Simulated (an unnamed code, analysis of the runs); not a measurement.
# linear Au chain: one bond drawn out, part 3 of 4

How fast does the current decay across a gap in a linear Au chain?

unnamed code; DFT PBEsol, plane waves, PAW; relaxation of a chain's period (the session's first sound run).

So far, conductance of the junction (G₀): step 4 (transmission, stretch of the bond -0.2 Å) 1.93; step 5 (stretch of the bond 0.3 Å) 1.62; step 6 (stretch of the bond 0.7 Å) 1.15.

## Step 7: The open system, stretch of the bond 1.2 Å

Level of this step: DFT PBEsol, plane waves, PAW; transmission of a junction in a chain (unnamed code).

The bond is now opened by 1.2 Å, the other bonds kept.

The cell differs from the one that the last finished run ended in (c 31.055 → 31.555 Å).

The input, input.yaml:

```yaml
crystal:
  lattice:
    - [7.5, 0.0, 0.0]
    - [0.0, 7.5, 0.0]
    - [0.0, 0.0, 31.5552]
  atoms:
    - { symbol: Au, position: [0.5, 0.5, 0.0] }
    - { symbol: Au, position: [0.5, 0.5, 0.080164284] }
    - { symbol: Au, position: [0.5, 0.5, 0.160328567] }
    - { symbol: Au, position: [0.5, 0.5, 0.240492851] }
    - { symbol: Au, position: [0.5, 0.5, 0.320657134] }
    - { symbol: Au, position: [0.5, 0.5, 0.400821418] }
    - { symbol: Au, position: [0.5, 0.5, 0.519014299] }
    - { symbol: Au, position: [0.5, 0.5, 0.599178582] }
    - { symbol: Au, position: [0.5, 0.5, 0.679342866] }
    - { symbol: Au, position: [0.5, 0.5, 0.759507149] }
    - { symbol: Au, position: [0.5, 0.5, 0.839671433] }
    - { symbol: Au, position: [0.5, 0.5, 0.919835716] }
kpoints:
  mp_grid: { grid: [1, 1, 4] }
scf:
  occupations: { method: fermi_dirac, width: 0.05 }
hamiltonian:
  xc: pbesol
output:
  transmission:
    e_range: [-2, 2]
    de: 0.035
    kmesh: [1, 1]
    reduced_basis: true
    leads: [[11, 0]]
  dos: { projected: true, e_range: [-4, 3] }
  write_potential: true
  write_density: true
  volumetric_format: npy
```

Started as:

```sh
dft run input.yaml --threads 4 --pin off --max-ram 8192MiB --backend cpu --events-out ev --progress --plain --runs-dir out
```

Numbers of over 12 decimals in the logs are rounded to 6 here.

Log:

```text
[...]
Crystal: 12 atoms, lattice volume = 1774.980 Å³
Basis set: ecut = 420 eV, 34665 PW (Γ)
Bands: 137, of which v1, the nominal top of the filled ones, is band 114 counted from 1 (113 counted from 0)
Symmetry: 16 space group operations
[...]
k-points: 3 of 4
[...]
basis      : 497 plane waves across, 40 finite elements along
  points     : 1, standing for a mesh of 1 x 1
[...]
filled         : 33.3 meV over the level at which it is neutral
    channels       : 1.000000e0 a spin
[...]
junction   : crystal 0 to crystal 0, -0.57 to 28.46 Å
    transmission   : 4.610703e-1 a spin
[...]
conductance    : 7.6838e13 S/m² at 300 K (7.6199e13 on every other energy)
[...]
resistance     : 8.3320e-3 Ω µm² beyond half of each lead's own
[key lines of the parts left out:]
SCF converged after 16 iterations
Free energy (F): -156061.099613 eV
Fermi energy:    -3.572756 eV
```

Elapsed: 35 s, on 4 threads of Intel Xeon Platinum 8375C at 2.90GHz (Ice Lake), shared host; peak memory 3.2 GiB; 2.1 min of CPU time.

Transmission, one spin against energy, zero at the Fermi level:

```
energy (eV)  transmission, one spin
      -2.00                   0.149
      -1.90                   0.160
      -1.79                   0.172
      -1.69                   0.185
      -1.58                   0.199
      -1.48                   0.209
      -1.37                   0.212
      -1.23                   0.218
      -1.12                   0.274
      -1.09                   0.328
      -1.02                   0.251
      -0.92                   0.283
      -0.81                   0.369
      -0.70                   0.422
      -0.60                   0.432
      -0.49                   0.456
      -0.39                   0.516
      -0.28                   0.609
      -0.21                   0.712
      -0.18                   0.390
      -0.07                   0.743
      -0.04                   0.903
      -0.01                   0.461
       0.07                   0.470
       0.17                   0.475
       0.28                   0.475
       0.38                   0.473
       0.48                   0.472
       0.59                   0.472
       0.69                   0.473
       0.80                   0.477
       0.91                   0.482
       1.01                   0.489
       1.11                   0.497
       1.22                   0.506
       1.36                   0.519
       1.47                   0.530
       1.57                   0.542
       1.68                   0.554
       1.78                   0.566
       1.89                   0.578
       1.99                   0.591
```

The conductance is 0.558 G₀, with 1 channel a spin open in the lead; the transmission at the nearest energy alone would give 0.461 G₀, so T(E) varies within the thermal window. The conductance is 0.49 times that of the last run that gave one. The lead's Hamiltonian steps by 29.7 meV, which the program calls too much for a lead. The largest term of the program's error estimate is 46 %.

## Step 8: Transmission between the leads, stretch of the bond 1.8 Å

The bond is now opened by 1.8 Å, the other bonds kept.

The cell differs from the one that the last finished run ended in (c 31.555 → 32.155 Å).

The input, input.yaml:

```yaml
crystal:
  lattice:
    - [7.5, 0.0, 0.0]
    - [0.0, 7.5, 0.0]
    - [0.0, 0.0, 32.1552]
  atoms:
    - { symbol: Au, position: [0.5, 0.5, 0.0] }
    - { symbol: Au, position: [0.5, 0.5, 0.078668458] }
    - { symbol: Au, position: [0.5, 0.5, 0.157336916] }
    - { symbol: Au, position: [0.5, 0.5, 0.236005374] }
    - { symbol: Au, position: [0.5, 0.5, 0.314673832] }
    - { symbol: Au, position: [0.5, 0.5, 0.39334229] }
    - { symbol: Au, position: [0.5, 0.5, 0.527989252] }
    - { symbol: Au, position: [0.5, 0.5, 0.60665771] }
    - { symbol: Au, position: [0.5, 0.5, 0.685326168] }
    - { symbol: Au, position: [0.5, 0.5, 0.763994626] }
    - { symbol: Au, position: [0.5, 0.5, 0.842663084] }
    - { symbol: Au, position: [0.5, 0.5, 0.921331542] }
kpoints:
  mp_grid: { grid: [1, 1, 4] }
scf:
  occupations: { method: fermi_dirac, width: 0.05 }
hamiltonian:
  xc: pbesol
output:
  transmission:
    e_range: [-2, 2]
    de: 0.035
    kmesh: [1, 1]
    reduced_basis: true
    leads: [[11, 0]]
  dos: { projected: true, e_range: [-4, 3] }
  write_potential: true
  write_density: true
  volumetric_format: npy
  elf: true
```

Log:

```text
[...]
Crystal: 12 atoms, lattice volume = 1808.730 Å³
Basis set: ecut = 420 eV, 35451 PW (Γ)
Bands: 137, of which v1, the nominal top of the filled ones, is band 114 counted from 1 (113 counted from 0)
Symmetry: 16 space group operations
[...]
k-points: 3 of 4
[...]
basis      : 497 plane waves across, 41 finite elements along
  points     : 1, standing for a mesh of 1 x 1
[...]
filled         : 32.4 meV over the level at which it is neutral
    channels       : 1.000000e0 a spin
[...]
junction   : crystal 0 to crystal 0, -0.57 to 29.06 Å
    transmission   : 1.559533e-1 a spin
[...]
conductance    : 2.3472e13 S/m² at 300 K (2.3362e13 on every other energy)
[...]
resistance     : 3.7938e-2 Ω µm² beyond half of each lead's own
[key lines of the parts left out:]
SCF converged after 17 iterations
Free energy (F): -156060.952703 eV
Fermi energy:    -3.606318 eV
```

The job ended after 44 s (4 threads; peak memory 3.2 GiB).

The conductance is 0.170 G₀, with 1 channel a spin open in the lead. The conductance is 0.31 times that of the last run that gave one. The lead's Hamiltonian steps by 36.6 meV, which the program calls too much for a lead. The largest term of the program's error estimate is 29 %.

## Step 9: Landauer integrals

This step: Landauer integrals over the computed T(E), interpolated linearly between its energies (analysis of the runs above).

Conductance and thermopower are moments of T(E) over the thermal window; sliding the window along E stands for a gate that leaves T(E) rigid.

This step gave:

```yaml
conductance_at_300_k_interpolated_from_t_e: 0.1734 G₀
thermopower_at_300_k: 12.67 μV/K
lorenz_number_over_l0: 1.004
```

T(E) held rigid; rough near sharp steps of T(E). Conductance at 300 K against shift of the leads' level:

```
shift of the leads' level (eV)  conductance at 300 K (G₀)
                         -1.65                     0.0280
                         -1.55                     0.0295
                         -1.40                     0.0305
                         -1.30                     0.0311
                         -1.20                     0.0303
                         -1.10                     0.0372
                         -0.95                     0.0441
                         -0.85                     0.0668
                         -0.75                     0.0928
                         -0.65                      0.101
                         -0.50                      0.103
                         -0.40                      0.119
                         -0.30                      0.148
                         -0.15                      0.165
                         -0.05                      0.189
                          0.05                      0.162
                          0.15                      0.161
                          0.30                      0.160
                          0.40                      0.160
                          0.50                      0.160
                          0.65                      0.161
                          0.75                      0.164
                          0.85                      0.167
                          0.95                      0.171
                          1.10                      0.179
                          1.20                      0.186
                          1.30                      0.193
                          1.40                      0.201
                          1.55                      0.214
                          1.65                      0.223
```

T(E) held rigid; rough near sharp steps of T(E). Thermopower at 300 K against shift of the leads' level:

shift of the leads' level (eV), thermopower at 300 K (μV/K) and a bar from the least value:
```
    -1.65       -4.6 ######################
    -1.55       -3.2 #######################
    -1.45       -1.0 #########################
    -1.40       -0.6 #########################
    -1.30       -0.5 #########################
    -1.20       -5.1 #####################
    -1.10       -8.8 ##################
    -1.05       -1.6 ########################
    -0.95      -24.8 #####
    -0.85      -30.1 
    -0.75      -14.2 ##############
    -0.65       -0.6 #########################
    -0.60        0.2 ##########################
    -0.50       -6.3 ####################
    -0.40      -14.1 ##############
    -0.30      -14.4 #############
    -0.20        0.3 ##########################
    -0.15      -11.6 ################
    -0.05        3.5 #############################
     0.05        5.0 ##############################
     0.15       -0.1 ##########################
     0.20        0.0 ##########################
     0.30        0.3 ##########################
     0.40        0.2 ##########################
     0.50       -0.1 ##########################
     0.60       -0.6 #########################
     0.65       -0.8 #########################
     0.75       -1.3 #########################
     0.85       -1.7 ########################
     0.95       -2.0 ########################
     1.05       -2.3 ########################
     1.10       -2.4 ########################
     1.20       -2.7 #######################
     1.30       -2.9 #######################
     1.40       -3.0 #######################
     1.45       -3.0 #######################
     1.55       -3.1 #######################
     1.65       -3.2 #######################
```

The two levels move by half the bias each and T(E) is held rigid. The current from the zero-bias T(E) by bias:

```
bias (V)  current from the zero-bias T(E) (μA)
   0.000                                     0
   0.100                                  1.35
   0.200                                  2.70
   0.300                                  4.00
   0.400                                  5.24
   0.500                                  6.49
   0.600                                  7.71
   0.700                                  8.87
   0.800                                  9.98
   0.900                                  11.0
   1.000                                  12.1
   1.100                                  13.1
   1.200                                  14.1
   1.300                                  15.1
   1.400                                  16.1
   1.500                                  17.1
   1.600                                  18.1
   1.700                                  19.0
   1.800                                  19.9
   1.900                                  20.7
   2.000                                  21.6
```

By hand, Mott's formula: S = −(π²k²T/3e) d ln T/dE, and π²k²T/3e = 7.33 μV/K × eV at 300 K. The computed T is 0.193 at -0.075 eV and 0.159 at +0.065 eV, so d ln T/dE ≈ -1.37 per eV and S ≈ 10.1 μV/K, against 12.7 from the integrals.

The thermopower is 12.7 μV/K. The Lorenz ratio is 1.00, where the Wiedemann-Franz law gives 1. Moving the level by up to 0.1 eV either way gives -10 to 13 μV/K.

## Step 10: Transmission between the leads, stretch of the bond 2.5 Å

This step: DFT PBEsol, plane waves, PAW; transmission of a junction in a chain (unnamed code).

The bond is now opened by 2.5 Å, the other bonds kept.

The cell differs from the one that the last finished run ended in (c 32.155 → 32.855 Å).

The input, input.yaml:

```yaml
crystal:
  lattice:
    - [7.5, 0.0, 0.0]
    - [0.0, 7.5, 0.0]
    - [0.0, 0.0, 32.8552]
  atoms:
    - { symbol: Au, position: [0.5, 0.5, 0.0] }
    - { symbol: Au, position: [0.5, 0.5, 0.076992379] }
    - { symbol: Au, position: [0.5, 0.5, 0.153984757] }
    - { symbol: Au, position: [0.5, 0.5, 0.230977136] }
    - { symbol: Au, position: [0.5, 0.5, 0.307969515] }
    - { symbol: Au, position: [0.5, 0.5, 0.384961893] }
    - { symbol: Au, position: [0.5, 0.5, 0.538045728] }
    - { symbol: Au, position: [0.5, 0.5, 0.615038107] }
    - { symbol: Au, position: [0.5, 0.5, 0.692030485] }
    - { symbol: Au, position: [0.5, 0.5, 0.769022864] }
    - { symbol: Au, position: [0.5, 0.5, 0.846015243] }
    - { symbol: Au, position: [0.5, 0.5, 0.923007621] }
kpoints:
  mp_grid: { grid: [1, 1, 4] }
scf:
  occupations: { method: fermi_dirac, width: 0.05 }
hamiltonian:
  xc: pbesol
output:
  transmission:
    e_range: [-2, 2]
    de: 0.035
    kmesh: [1, 1]
    reduced_basis: true
    leads: [[11, 0]]
  dos: { projected: true, e_range: [-4, 3] }
  write_potential: true
  write_density: true
  volumetric_format: npy
```

Log:

```text
[...]
Crystal: 12 atoms, lattice volume = 1848.105 Å³
Basis set: ecut = 420 eV, 36197 PW (Γ)
Bands: 137, of which v1, the nominal top of the filled ones, is band 114 counted from 1 (113 counted from 0)
Symmetry: 16 space group operations
[...]
k-points: 3 of 4
[...]
basis      : 497 plane waves across, 42 finite elements along
  points     : 1, standing for a mesh of 1 x 1
[...]
filled         : 32.0 meV over the level at which it is neutral
    channels       : 1.000000e0 a spin
[...]
junction   : crystal 0 to crystal 0, -0.57 to 29.76 Å
    transmission   : 3.161005e-2 a spin
[...]
conductance    : 4.5592e12 S/m² at 300 K (4.5462e12 on every other energy)
[...]
resistance     : 2.1468e-1 Ω µm² beyond half of each lead's own
[key lines of the parts left out:]
SCF converged after 17 iterations
Free energy (F): -156060.915479 eV
Fermi energy:    -3.645936 eV
```

Wall time 46 s (4 threads); peak memory 3.3 GiB; 2.8 min of CPU time.

The transmission, one spin by energy, zero at the Fermi level:

```
energy (eV)  transmission, one spin
     -2.000                 0.00228
     -1.895                 0.00245
     -1.790                 0.00264
     -1.685                 0.00283
     -1.615                 0.00295
     -1.510                 0.00308
     -1.405                 0.00310
     -1.300                 0.00312
     -1.195                 0.00274
     -1.090                 0.00413
     -0.985                 0.00456
     -0.915                 0.00648
     -0.810                  0.0126
     -0.705                  0.0174
     -0.600                  0.0167
     -0.495                  0.0167
     -0.390                  0.0198
     -0.285                  0.0262
     -0.215                  0.0320
     -0.110                  0.0330
     -0.040                  0.0381
     -0.005                  0.0316
      0.100                  0.0327
      0.205                  0.0331
      0.310                  0.0332
      0.415                  0.0333
      0.485                  0.0335
      0.590                  0.0340
      0.695                  0.0348
      0.800                  0.0360
      0.905                  0.0374
      1.010                  0.0392
      1.115                  0.0414
      1.185                  0.0430
      1.290                  0.0456
      1.395                  0.0487
      1.500                  0.0520
      1.605                  0.0557
      1.710                  0.0598
      1.815                  0.0642
      1.885                  0.0674
```

The conductance is 0.0331 G₀, with 1 channel a spin open in the lead. The conductance is 0.19 times that of the last run that gave one. The lead's Hamiltonian steps by 39.4 meV, which the program calls too much for a lead. The largest term of the program's error estimate is 17 %.

## Step 11: Transmission, stretch of the bond 3.3 Å

The bond is now opened by 3.3 Å, the other bonds kept.

The cell differs from the one that the last finished run ended in (c 32.855 → 33.655 Å).

input.yaml, the sections that differ from step 10:

```yaml
crystal:
  lattice:
    - [7.5, 0.0, 0.0]
    - [0.0, 7.5, 0.0]
    - [0.0, 0.0, 33.6552]
  atoms:
    - { symbol: Au, position: [0.5, 0.5, 0.0] }
    - { symbol: Au, position: [0.5, 0.5, 0.075162233] }
    - { symbol: Au, position: [0.5, 0.5, 0.150324467] }
    - { symbol: Au, position: [0.5, 0.5, 0.2254867] }
    - { symbol: Au, position: [0.5, 0.5, 0.300648934] }
    - { symbol: Au, position: [0.5, 0.5, 0.375811167] }
    - { symbol: Au, position: [0.5, 0.5, 0.549026599] }
    - { symbol: Au, position: [0.5, 0.5, 0.624188833] }
    - { symbol: Au, position: [0.5, 0.5, 0.699351066] }
    - { symbol: Au, position: [0.5, 0.5, 0.7745133] }
    - { symbol: Au, position: [0.5, 0.5, 0.849675533] }
    - { symbol: Au, position: [0.5, 0.5, 0.924837767] }
# kpoints, scf, hamiltonian, output: as in step 10
```

Log:

```text
[...]
Crystal: 12 atoms, lattice volume = 1893.105 Å³
Basis set: ecut = 420 eV, 37049 PW (Γ)
Bands: 137, of which v1, the nominal top of the filled ones, is band 114 counted from 1 (113 counted from 0)
Symmetry: 16 space group operations
[...]
k-points: 3 of 4
[...]
basis      : 497 plane waves across, 43 finite elements along
  points     : 1, standing for a mesh of 1 x 1
[...]
filled         : 31.8 meV over the level at which it is neutral
    channels       : 1.000000e0 a spin
[...]
junction   : crystal 0 to crystal 0, -0.57 to 30.56 Å
    transmission   : 4.515847e-3 a spin
[...]
conductance    : 6.4133e11 S/m² at 300 K (6.4054e11 on every other energy)
[...]
resistance     : 1.5546e0 Ω µm² beyond half of each lead's own
[key lines of the parts left out:]
SCF converged after 17 iterations
Free energy (F): -156060.910489 eV
Fermi energy:    -3.693145 eV
```

It took 46 s on 4 threads; peak memory 3.4 GiB.

Transmission, one spin against energy, zero at the Fermi level:

```
energy (eV)  transmission, one spin
     -2.000                  1.8e-4
     -1.790                  2.1e-4
     -1.615                  2.3e-4
     -1.405                  2.4e-4
     -1.195                  2.1e-4
     -0.985                  4.5e-4
     -0.810                 0.00151
     -0.600                 0.00210
     -0.390                 0.00251
     -0.215                 0.00412
     -0.005                 0.00452
      0.205                 0.00485
      0.415                 0.00502
      0.590                 0.00526
      0.800                 0.00576
      1.010                 0.00652
      1.185                 0.00739
      1.395                 0.00874
      1.605                  0.0105
      1.815                  0.0127
```

The conductance is 0.00466 G₀, with 1 channel a spin open in the lead. The conductance is 0.14 times that of the last run that gave one. The lead's Hamiltonian steps by 40.1 meV, which the program calls too much for a lead. The largest term of the program's error estimate is 16 %.

(Part 3 of 4 ends here.)

[Logs are printed without paths, hosts, clocks, repeated set-up lines and the standing remarks that a program may print on its own settings, such as how far it seeks lower states.]

[Hosts, paths, dates, database ids (printed as entryN), source tags and the programs' standing remarks are cut or masked in the printed files.]
